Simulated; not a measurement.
**B on Nb(110), shortbridge start, 2x2 cell: work function, bands and core levels**

What would XPS and UPS show for B on Nb(110), shortbridge start, 2x2 cell?

Main program and level: unnamed code; DFT, PBE, plane-wave PAW, default files, scalar-relativistic.

### 1. Starting point

The cell holds 4 atoms: 4 Nb. Cell: a = 3.310 Å, b = 2.867 Å, c = 22.022 Å, α = 90.0°, β = 90.0°, γ = 54.7°. It derives from Nb. Vacuum lies along c.

### 2. The clean face

The clean face is the reference for what the added atoms change.

Contents of input.yaml:

```yaml
crystal:
  lattice:
    - [3.31, 0.0, 0.0]
    - [1.655, 2.3405234457, 0.0]
    - [0.0, 0.0, 22.0215703372]
  atoms:
    - { symbol: Nb, position: [0.0, 0.0, 0.659424833] }
    - { symbol: Nb, position: [0.5, 0.0, 0.553141611] }
    - { symbol: Nb, position: [0.0, 0.0, 0.446858389] }
    - { symbol: Nb, position: [0.5, 0.0, 0.340575167] }
kpoints:
  mp_grid: { grid: [16, 16, 1] }
scf:
  occupations: { method: fermi_dirac, width: 0.05 }
  n_extra_bands: 12
hamiltonian:
  xc: pbe
  pseudopotentials: { kind: paw }
output:
  forces: true
  write_potential: true
  volumetric_format: []
  dos:
    projected: true
    de: 0.05
    e_range: [-30, 12]
    method: { smearing: { sigma: 0.1, scheme: gaussian } }
efield:
  axis: 3
  dipole_correction: true
relax:
  f_tol: 0.03
  max_steps: 50
  constraints: [{ sites: [2, 3] }]
```

Command:

```
> dft run input.yaml --threads 4 --pin off --max-ram 20480MiB --backend cpu --events-out ev --progress --plain --runs-dir out
```

Numbers of over 12 decimals in the logs are rounded to 6 here.

The program printed:

```text
scf.n_extra_bands = 12 over 26 filled bands (N_el = 52.0): the run solves 38 bands
Engine: dft, aarch64-unknown-linux-gnu
Pseudopotentials: kind: paw
Pseudopotential: Nb, paw, valence charge 13, recommended cutoff 420 eV (normal), Nb.paw
Functional definition: PBE
  parameter kappa = 0.804
  parameter beta = 0.066725
  exchange = pbe_x(kappa = kappa, mu = beta*pi^2/3)
  correlation = pbe_c(beta = beta)
Crystal: 4 atoms, lattice volume = 170.604 Å³
Basis set: ecut = 420 eV, 3347 PW (Γ), exchange–correlation on 48×40×300 points (8 copies of the dense FFT grid, shifted against one another)
Bands: 38, of which v1, the nominal top of the filled ones, is band 26 counted from 1 (25 counted from 0)
Symmetry: 4 space group operations
k-points: 73 of 256
Non-local potential: Nb, projectors of the file, l = 0: 3, l = 1: 2, l = 2: 2, l = 3: 1
PAW form: soft (Blöchl's): semilocal exchange-correlation on the pseudo side does not see the compensation charge
PAW one-centre angular grid: Nb, 590 points (default); XC on 64 Gauss nodes
Initial density: superposition of atomic densities (neutral atoms: chi_scale 0, normalization atom), corrected by the library's trained network
Initial wavefunctions: pseudopotential atomic-orbital guess
Functional: x = pbe(κ = 0.804, μ = 0.219515), c = pbe(β = 0.066725)
SCF iter   1: F=—  HF=-18207.215434 eV  |F-HF|=—  |Δ(HF+E_count)|=         —  Δρ=1.05e-2  dr2=3.48e0  ethr=1.77e-3  p=0.000 e·Å  D=1.42e-13 V/Å  ΔV_dip=-0.00 eV  dr2_dipole=2.90e-6  V_vac-E_F(+/−)=4.88/4.88 eV  ⟨swp⟩=7.4  Hψ=11995  notcnv=0  defer=36
efield: sawtooth ramp at fractional position 0.9500 (placed from the atoms, in the widest stretch of the axis that holds none; the zero of the levels goes with the place), width 0.1000; the density the first Hamiltonian is built on has a dipole p = 0.000 e·Å; the dipole correction subtracts the counter field D = 1.42e-13 V/Å, which shifts the + side's vacuum level by -0.00 eV against the − side's; the planar-averaged density in the ramp window peaks in size at 2.9e-5 e/Å³
preconditioner: auto → LDOS  [metal: Δε(μ)=0.003 eV  Ē_g=4.469 eV  σ=0.050 eV  W_gap=0.01  n_scr=14 (ndim 8)  ℏωp=12.7 eV  f_vac=0.492  D(μ)=4.91/eV (n_scr^D=16)  β→1.0]
SCF iter   2: F=—  HF=-18207.107963 eV  |F-HF|=—  |Δ(HF+E_count)|=   1.07e-1  Δρ=3.13e-3  dr2=1.68e-1  ethr=1.77e-3  p=-0.000 e·Å  D=-4.62e-7 V/Å  ΔV_dip=0.00 eV  dr2_dipole=1.10e-6  V_vac-E_F(+/−)=4.48/4.48 eV  ⟨swp⟩=1.9  Hψ=3644  notcnv=0  defer=169
SCF iter   3: F=—  HF=-18207.104219 eV  |F-HF|=—  |Δ(HF+E_count)|=   3.74e-3  Δρ=7.89e-4  dr2=1.03e-2  ethr=3.22e-4  p=-0.000 e·Å  D=-2.34e-6 V/Å  ΔV_dip=0.00 eV  dr2_dipole=1.99e-7  V_vac-E_F(+/−)=4.55/4.55 eV  ⟨swp⟩=2.0  Hψ=3087  notcnv=0  defer=239
SCF iter   4: F=—  HF=-18207.103559 eV  |F-HF|=—  |Δ(HF+E_count)|=   6.60e-4  Δρ=1.85e-4  dr2=1.20e-4  ethr=1.97e-5  p=0.000 e·Å  D=6.90e-7 V/Å  ΔV_dip=-0.00 eV  dr2_dipole=2.99e-9  V_vac-E_F(+/−)=4.53/4.53 eV  ⟨swp⟩=2.0  Hψ=3257  notcnv=0  defer=240
iter 5 did not close the SCF: its close was put off for the readings that it lacked (scf_convergence_deferred on its scf_iter line)
SCF iter   5: F=-18207.103558 eV  HF=-18207.103557 eV  |F-HF|=1.06e-6  |Δ(HF+E_count)|=   2.18e-6  Δρ=3.83e-5  dr2=4.32e-6  ethr=2.30e-7  p=0.000 e·Å  D=3.85e-7 V/Å  ΔV_dip=-0.00 eV  dr2_dipole=1.69e-10  V_vac-E_F(+/−)=4.53/4.53 eV  ⟨swp⟩=2.0  Hψ=3462  notcnv=0  defer=238
SCF iter   6: F=-18207.103560 eV  HF=-18207.103561 eV  |F-HF|=5.83e-7  |Δ(HF+E_count)|=   3.66e-6  Δρ=1.23e-5  dr2=1.02e-6  ethr=8.30e-9  p=0.000 e·Å  D=2.53e-7 V/Å  ΔV_dip=-0.00 eV  dr2_dipole=6.67e-13  V_vac-E_F(+/−)=4.53/4.53 eV  ⟨swp⟩=13.8  Hψ=23610  notcnv=0
SCF 1 converged in 6 iterations: F = -18207.103560 eV  dr2 = 1.02e-6
  greatest PAW one-centre occupation: 0.998 electrons in one spin orbital (limit 2), on the Nb atom at site 1 (counted from 0), in its partial waves of l = 0
relax step   1: F+E_penalty+E_count = -18207.10356019 eV  Δ(F+E_penalty+E_count) = +0.000e0 eV  max|allowed force component| = 4.081e-1 eV/Å  Δτ_max = 0.0000 Å  (6 SCF iters, dr2 threshold 2.25e-5 eV, accepted)
Initial density: handed on by an earlier stage of this run
Initial wavefunctions: those handed on with the density
iter 1 solved again at ethr=1.91e-3 eV; its pass at ethr=3.10e-3 eV (dr2=9.96e-1 eV) is discarded
SCF iter   1: F=—  HF=-18207.172201 eV  |F-HF|=—  |Δ(HF+E_count)|=         —  Δρ=1.13e-2  dr2=9.46e-1  ethr=1.91e-3  p=0.000 e·Å  D=2.22e-7 V/Å  ΔV_dip=-0.00 eV  dr2_dipole=9.20e-3  V_vac-E_F(+/−)=4.57/4.57 eV  ⟨swp⟩=1.0  Hψ=10262  notcnv=0  defer=191
efield: sawtooth ramp at fractional position 0.9500 (handed on by an earlier solve), width 0.1000; the density the first Hamiltonian is built on has a dipole p = 0.000 e·Å; the dipole correction subtracts the counter field D = 2.22e-7 V/Å, which shifts the + side's vacuum level by -0.00 eV against the − side's; the planar-averaged density in the ramp window peaks in size at 8.9e-6 e/Å³
preconditioner: auto → LDOS  [metal: Δε(μ)=0.016 eV  Ē_g=4.562 eV  σ=0.050 eV  W_gap=0.08  n_scr=14 (ndim 8)  ℏωp=12.7 eV  f_vac=0.498  D(μ)=4.79/eV (n_scr^D=14)  β→1.0]
SCF iter   2: F=—  HF=-18207.121774 eV  |F-HF|=—  |Δ(HF+E_count)|=   5.04e-2  Δρ=5.05e-3  dr2=1.87e-1  ethr=1.82e-3  p=0.012 e·Å  D=1.24e-2 V/Å  ΔV_dip=-0.27 eV  dr2_dipole=1.62e-3  V_vac-E_F(+/−)=4.26/4.53 eV  ⟨swp⟩=2.2  Hψ=3834  notcnv=0  defer=194
SCF iter   3: F=—  HF=-18207.107790 eV  |F-HF|=—  |Δ(HF+E_count)|=   1.40e-2  Δρ=1.83e-3  dr2=2.53e-2  ethr=3.59e-4  p=0.005 e·Å  D=4.81e-3 V/Å  ΔV_dip=-0.11 eV  dr2_dipole=1.66e-3  V_vac-E_F(+/−)=4.44/4.55 eV  ⟨swp⟩=2.8  Hψ=4238  notcnv=0  defer=235
SCF iter   4: F=—  HF=-18207.104442 eV  |F-HF|=—  |Δ(HF+E_count)|=   3.35e-3  Δρ=3.85e-4  dr2=5.27e-4  ethr=4.86e-5  p=0.005 e·Å  D=5.75e-3 V/Å  ΔV_dip=-0.13 eV  dr2_dipole=1.27e-5  V_vac-E_F(+/−)=4.42/4.54 eV  ⟨swp⟩=2.4  Hψ=4315  notcnv=0  defer=248
SCF iter   5: F=—  HF=-18207.104356 eV  |F-HF|=—  |Δ(HF+E_count)|=   8.54e-5  Δρ=1.10e-4  dr2=3.97e-5  ethr=1.01e-6  p=0.005 e·Å  D=5.71e-3 V/Å  ΔV_dip=-0.13 eV  dr2_dipole=2.86e-6  V_vac-E_F(+/−)=4.42/4.54 eV  ⟨swp⟩=2.5  Hψ=3863  notcnv=0  defer=249
SCF iter   6: F=-18207.104366 eV  HF=-18207.104372 eV  |F-HF|=5.31e-6  |Δ(HF+E_count)|=   1.54e-5  Δρ=3.19e-5  dr2=6.20e-6  ethr=2.00e-8  p=0.005 e·Å  D=5.53e-3 V/Å  ΔV_dip=-0.12 eV  dr2_dipole=2.10e-6  V_vac-E_F(+/−)=4.42/4.54 eV  ⟨swp⟩=17.6  Hψ=24591  notcnv=0
SCF 2 converged in 6 iterations: F = -18207.104366 eV  dr2 = 6.20e-6
  Residual-converged pass: ⟨swp⟩=1.0  Hψ=3066  notcnv=0  max |occ|·‖R‖ = 7.0e-9 eV (tolerance 1.0e-8 eV)  dr2=6.20e-6  dr2_onsite=3.36e-8  max |Δocc| = 4.5e-10
relax step   2: F+E_penalty+E_count = -18207.10436624 eV  Δ(F+E_penalty+E_count) = -8.061e-4 eV  max|allowed force component| = 5.159e-1 eV/Å  Δτ_max = 0.1926 Å  (6 SCF iters, dr2 threshold 1.04e-5 eV, accepted)
iter 1 solved again at ethr=4.84e-4 eV; its pass at ethr=3.10e-3 eV (dr2=2.52e-1 eV) is discarded
SCF iter   1: F=—  HF=-18207.143816 eV  |F-HF|=—  |Δ(HF+E_count)|=         —  Δρ=5.45e-3  dr2=2.55e-1  ethr=4.84e-4  p=0.005 e·Å  D=5.53e-3 V/Å  ΔV_dip=-0.12 eV  dr2_dipole=3.56e-3  V_vac-E_F(+/−)=4.40/4.52 eV  ⟨swp⟩=1.5  Hψ=9172  notcnv=0  defer=232
efield: sawtooth ramp at fractional position 0.9500 (handed on by an earlier solve), width 0.1000; the density the first Hamiltonian is built on has a dipole p = 0.005 e·Å; the dipole correction subtracts the counter field D = 5.53e-3 V/Å, which shifts the + side's vacuum level by -0.12 eV against the − side's; the planar-averaged density in the ramp window peaks in size at 6.3e-6 e/Å³
preconditioner: auto → LDOS  [metal: Δε(μ)=0.012 eV  Ē_g=4.486 eV  σ=0.050 eV  W_gap=0.06  n_scr=14 (ndim 8)  ℏωp=12.7 eV  f_vac=0.494  D(μ)=5.45/eV (n_scr^D=36)  β→1.0]
SCF iter   2: F=—  HF=-18207.130362 eV  |F-HF|=—  |Δ(HF+E_count)|=   1.35e-2  Δρ=1.94e-3  dr2=1.78e-2  ethr=4.84e-4  p=-0.000 e·Å  D=-1.48e-4 V/Å  ΔV_dip=0.00 eV  dr2_dipole=6.94e-6  V_vac-E_F(+/−)=4.55/4.55 eV  ⟨swp⟩=2.2  Hψ=3440  notcnv=0  defer=232
SCF iter   3: F=—  HF=-18207.129131 eV  |F-HF|=—  |Δ(HF+E_count)|=   1.23e-3  Δρ=9.44e-4  dr2=7.11e-3  ethr=3.42e-5  p=0.003 e·Å  D=3.26e-3 V/Å  ΔV_dip=-0.07 eV  dr2_dipole=8.46e-4  V_vac-E_F(+/−)=4.46/4.54 eV  ⟨swp⟩=3.3  Hψ=5442  notcnv=0  defer=234
SCF iter   4: F=—  HF=-18207.128123 eV  |F-HF|=—  |Δ(HF+E_count)|=   1.01e-3  Δρ=2.94e-4  dr2=6.74e-4  ethr=1.37e-5  p=0.003 e·Å  D=2.72e-3 V/Å  ΔV_dip=-0.06 eV  dr2_dipole=9.12e-5  V_vac-E_F(+/−)=4.48/4.54 eV  ⟨swp⟩=1.9  Hψ=3340  notcnv=0  defer=235
SCF iter   5: F=—  HF=-18207.128085 eV  |F-HF|=—  |Δ(HF+E_count)|=   3.77e-5  Δρ=5.31e-5  dr2=2.83e-5  ethr=1.30e-6  p=0.002 e·Å  D=2.55e-3 V/Å  ΔV_dip=-0.06 eV  dr2_dipole=5.80e-6  V_vac-E_F(+/−)=4.48/4.54 eV  ⟨swp⟩=2.1  Hψ=3300  notcnv=0  defer=235
SCF iter   6: F=-18207.128085 eV  HF=-18207.128086 eV  |F-HF|=8.02e-7  |Δ(HF+E_count)|=   5.49e-7  Δρ=1.38e-5  dr2=1.02e-6  ethr=3.20e-8  p=0.002 e·Å  D=2.60e-3 V/Å  ΔV_dip=-0.06 eV  dr2_dipole=3.11e-7  V_vac-E_F(+/−)=4.48/4.54 eV  ⟨swp⟩=16.8  Hψ=23315  notcnv=0
SCF 3 converged in 6 iterations: F = -18207.128085 eV  dr2 = 1.02e-6
relax step   3: F+E_penalty+E_count = -18207.12808502 eV  Δ(F+E_penalty+E_count) = -2.372e-2 eV  max|allowed force component| = 1.889e-2 eV/Å  Δτ_max = 0.0912 Å  (6 SCF iters, dr2 threshold 1.66e-5 eV, accepted)
iter 1 solved again at ethr=1.95e-9 eV; its pass at ethr=3.10e-3 eV (dr2=1.02e-6 eV) is discarded
SCF iter   1: F=—  HF=-18207.128060 eV  |F-HF|=—  |Δ(HF+E_count)|=         —  Δρ=1.38e-5  dr2=1.01e-6  ethr=1.95e-9  p=0.002 e·Å  D=2.60e-3 V/Å  ΔV_dip=-0.06 eV  dr2_dipole=3.09e-7  V_vac-E_F(+/−)=4.48/4.54 eV  ⟨swp⟩=1.0  Hψ=7300  notcnv=0
efield: sawtooth ramp at fractional position 0.9500 (handed on by an earlier solve), width 0.1000; the density the first Hamiltonian is built on has a dipole p = 0.002 e·Å; the dipole correction subtracts the counter field D = 2.60e-3 V/Å, which shifts the + side's vacuum level by -0.06 eV against the − side's; the planar-averaged density in the ramp window peaks in size at 6.4e-6 e/Å³
preconditioner: auto → LDOS  [metal: Δε(μ)=0.029 eV  Ē_g=4.486 eV  σ=0.050 eV  W_gap=0.14  n_scr=14 (ndim 8)  ℏωp=12.7 eV  f_vac=0.494  D(μ)=5.21/eV (n_scr^D=28)  β→1.0]
SCF iter   2: F=—  HF=-18207.128086 eV  |F-HF|=—  |Δ(HF+E_count)|=   2.62e-5  Δρ=9.91e-6  dr2=6.48e-7  ethr=1.95e-9  p=0.002 e·Å  D=2.60e-3 V/Å  ΔV_dip=-0.06 eV  dr2_dipole=8.66e-8  V_vac-E_F(+/−)=4.48/4.54 eV  ⟨swp⟩=2.3  Hψ=4092  notcnv=0
SCF iter   3: F=-18207.128086 eV  HF=-18207.128086 eV  |F-HF|=5.05e-8  |Δ(HF+E_count)|=   3.89e-8  Δρ=2.74e-6  dr2=5.69e-8  ethr=1.92e-10  p=0.002 e·Å  D=2.62e-3 V/Å  ΔV_dip=-0.06 eV  dr2_dipole=2.22e-8  V_vac-E_F(+/−)=4.48/4.54 eV  ⟨swp⟩=9.7  Hψ=19771  notcnv=0
SCF 4 converged in 3 iterations: F = -18207.128086 eV  dr2 = 5.69e-8
relax step   4: F+E_penalty+E_count = -18207.12808600 eV  Δ(F+E_penalty+E_count) = -9.780e-7 eV  max|allowed force component| = 1.875e-2 eV/Å  Δτ_max = 0.0000 Å  (3 SCF iters, accepted)
NSCF: frozen V_eff on 73 k-points
the band table was solved once a step of the walk had ended and its energy, with any forces and stress, was formed, with the checks that follow a solve (14237 applications of the Hamiltonian). They found nothing against the state; the energy, forces and stress were not computed again (output.eigenvalues in the input reference)
WARN: The output density's exchange-correlation potential varies sharply where the density is thin. Do not read a vacuum level from v_tot or v_xc, or from such a field of the output density. On a cell that repeats whose density bears no net charge and no dipole along the vacuum's axis use v_es (v_loc + v_h of the components); under efield.dipole_correction with no amplitude use v_es + v_field, which holds any externa [...]
SCF converged after 3 iterations
Free energy (F): -18207.128086 eV
Harris-Foulkes:  -18207.128086 eV  (|F-HF|=5.05e-8)
Internal energy: -18207.084410 eV  (E = F + TS)
E sigma→0 (E₀):  -18207.106248 eV
Entropy (-TS):   -0.043676 eV (-10.919 meV/atom)
Fermi energy:    5.103069 eV
Dipole field:    D = 0.002408 V/Å  (p = 0.002270 e·Å, saw-weighted, corrected)
Work function:   Φ+ = 4.4815 eV   Φ− = 4.5345 eV
Levels:          The Fermi level and band energies are counted from a zero that moves with the ramp; work functions are not
--- Per-component energies (eV) ---
  E_band       = -934.143979
  E_kinetic    = 1574.491830
  E_local      = -42885.475660  (includes V_loc(G=0)·N_el)
  E_nonlocal   = 481.648018
  E_hartree    = 20586.978789
  E_xc         = -699.150897
  E_vxc        = -847.723706  (∫ρ·V_xc dr)
  E_paw        = -12293.976255  (= ΣΔE_a)
  E_vpaw       = -431.038016  (= ΣTr[D̂ρ^β])
  E_aug_tail   = 0.000026  (compensation charges beyond the density's cutoff)
  E_efield     = 0.000003  (sawtooth field / dipole correction)
  E_vefield    = 0.002798  (∫n·V_field dr)
  E_ewald      = 15028.399735
  E_smearing   = -0.043676  (= −TS)
  E_closure    = 0.000000  (closes the sum)
  Σ components = -18207.128086   (vs F -18207.128086, Δ=0.00e0)
--- Forces (eV/Å), atoms counted from 1 ---
  atom   1  Nb     0.00000000     0.00000000     0.01341346
  atom   2  Nb     0.00000000    -0.00000000    -0.01874595
  atom   3  Nb     0.00000000    -0.00000000    -0.44294197
  atom   4  Nb     0.00000000     0.00000000     0.44835747
  max |Σ_I F_I| component: 8.30e-5 eV/Å
--- Band table (eV; the first three rows and the last of 73) ---
  k-point 0: bands = [... 22 lower, 4.5642, 4.6255, 4.7963, 5.1996, 5.3026, 5.6885, 5.7676, 6.8096, ... 8 higher]
  k-point 1: bands = [... 22 lower, 4.6241, 4.7066, 4.8528, 5.2880, 5.3458, 5.5984, 5.6077, 6.3471, ... 8 higher]
  k-point 2: bands = [... 22 lower, 4.5666, 4.9256, 5.0520, 5.1626, 5.2192, 5.4645, 5.5752, 5.7569, ... 8 higher]
  k-point 72: bands = [... 22 lower, 3.9948, 4.4507, 4.5160, 4.5972, 5.1601, 5.1754, 5.3398, 6.8803, ... 8 higher]
--- Relaxed structure (4 steps of the walk, 4 accepted, 0 SCFs on fresh bases) ---
  F+E_penalty+E_count = -18207.12808600 eV   max|allowed force component| = 1.875e-2 eV/Å
  atoms:
    - { symbol: Nb, position: [1.2027487053697175e-18, -2.405497410739435e-18, 0.654819] }
    - { symbol: Nb, position: [0.5, 2.8929762492137095e-19, 0.553696] }
    - { symbol: Nb, position: [0.0, 0.0, 0.446858389] }
    - { symbol: Nb, position: [0.5, 0.0, 0.340575167] }
```

It took 26 s on 4 threads of Arm Neoverse V2, shared host; peak memory 0.73 GiB; 1.7 min of CPU time.

Relaxation path:

```tsv
step	energy less that of the first step (eV)	largest force component (eV/Å)
1	0.0000	0.4081
2	-0.0008	0.5159
3	-0.0245	0.0189
4	-0.0245	0.0187
```

Forces are held to the 4 operations that the run works with; a distortion that breaks them can't arise in this run.

The atoms that moved most (Å):

```tsv
atom	dx	dy	dz	length
Nb1	0.000	0.000	-0.101	0.101
Nb2	0.000	0.000	0.012	0.012
```

Final coordinates:

```cif
data_structure
_symmetry_space_group_name_H-M 'P 1'
_symmetry_Int_Tables_number 1
_cell_length_a 3.3100
_cell_length_b 2.8665
_cell_length_c 22.0216
_cell_angle_alpha 90.000
_cell_angle_beta 90.000
_cell_angle_gamma 54.736
_cell_volume 170.60
loop_
_atom_site_label
_atom_site_type_symbol
_atom_site_fract_x
_atom_site_fract_y
_atom_site_fract_z
_atom_site_occupancy
Nb1 Nb 0.00000 0.00000 0.65482 1
Nb2 Nb 0.50000 0.00000 0.55370 1
Nb3 Nb 0.00000 0.00000 0.44686 1
Nb4 Nb 0.50000 0.00000 0.34058 1
```

Numbers from this step:

* free energy: -18207.1281 eV
* energy at zero smearing: -18207.1062 eV
* smearing term TS: 0.04368 eV
* Fermi energy: 5.103 eV
* symmetry operations: 4
* zero of energy: Fermi level
* share of occupied states in no projected shell: 0.0074 of the occupied states in the window
* DOS at the Fermi level: 5.204 states/eV/cell
* work function, upper face: 4.479 eV
* work function, lower face: 4.537 eV

Simulated valence spectra by photon energy, shown to 13 eV, since a deeper line would dwarf them at some energies; the 100 % can be that line's tail at the edge; this run's widths, added to any smearing of the DOS itself: Gaussian 0.15 eV, Lorentzian 0.2 eV plus 0.08 an eV of depth. Table of intensity by binding energy, zero at the Fermi level; values in % of the maximum within 13 eV:

```tsv
binding energy (eV)	21.2 eV	40.8 eV	100 eV	1486.7 eV	5950 eV
-1	2.92	2.98	3.14	3.11	3.71
0	44.2	44.8	46.0	45.1	49.4
1	88.3	89.1	89.5	88.8	89.6
2	57.7	58.0	59.3	58.5	62.2
3	48.7	49.3	54.0	51.6	67.9
4	8.02	8.30	11.6	10.4	22.7
5	2.09	2.22	3.79	3.31	9.30
6	0.997	1.06	1.50	1.43	3.14
7	0.603	0.654	0.892	0.907	1.88
8	0.408	0.460	0.662	0.701	1.55
9	0.296	0.350	0.546	0.600	1.44
10	0.225	0.283	0.485	0.551	1.42
11	0.177	0.240	0.456	0.532	1.47
12	-	0.213	0.447	0.535	1.56
```

The planar mean, electrostatic potential oscillates, so the rows of the table below give means over windows of 1 Å about each position, cut where the curve ends. Its maxima inside the range that stand out by 2 % of the span (Å: eV): 8.7: -0.996, 11.0: -0.981, 13.4: -2.06. Its minima: 7.5: -21.7, 9.8: -21.5, 12.2: -21.5, 14.4: -21.7.

From the Fermi level. Planar mean, electrostatic potential against z; means over each step:

```tsv
z (Å)	planar mean, electrostatic potential (eV)
0	4.51
1	4.53
2	4.54
3	4.53
4	4.51
5	4.26
6	2.00
7	-12.7
8	-12.5
9	-6.14
10	-17.5
11	-3.47
12	-17.2
13	-7.12
14	-14.1
15	-11.1
16	2.36
17	4.25
18	4.46
19	4.48
20	4.48
21	4.48
```

The spectra weight each projected shell by its atomic cross section (Dirac–Hartree–Slater) and angular factor, for unpolarised light with the analyser at 45° from the beam. Broadening, on top of any smearing of the DOS itself: a Gaussian of 0.15 eV and a Lorentzian of 0.2 eV plus 0.08 times the binding energy (full widths), Fermi edge at 20 K. Each atom is damped by exp[−depth/(λ cos θ)], θ = 0° from the normal, λ from the universal curve. Curves are cut 10 eV under the photon energy, above any shell that the free atom's threshold puts out of reach, or at the lower edge of the window: 11.2 eV at 21.2 eV, 30 eV at 40.8 eV, 30 eV at 100 eV, 30 eV at 1486.7 eV and 30 eV at 5950 eV. Dipole terms alone, which is rough above 3 keV; no background, satellites or final-state effects.

How the area divides among the shells (%):

```tsv
shell	21.2 eV	40.8 eV	100 eV	1486.7 eV	5950 eV
Nb 5s	0.1	0.3	4.6	2.8	9.0
Nb 4p	0.0	8.9	28.4	35.1	62.3
Nb 4d	99.9	90.7	66.8	61.9	28.5
```

The window's lower edge cuts through Nb 4p, so the shares at energies that reach it are artefacts of the cut.

At the Fermi level the DOS is 5.20 states/eV a cell, and on the broadened curves Nb 4d holds 85 % of the total there.

(Continued in part 2 of 4.)

[Logs are printed without paths, hosts, clocks, repeated set-up lines and the standing remarks that a program may print on its own settings, such as how far it seeks lower states.]

[Hosts, paths, dates, database ids (printed as entryN), source tags and the programs' standing remarks are cut or masked in the printed files.]

[Maps of the electrostatic potential energy from the program leave out the sawtooth potential of an applied field or a dipole correction, so their vacuum need not be flat; work functions include it.]
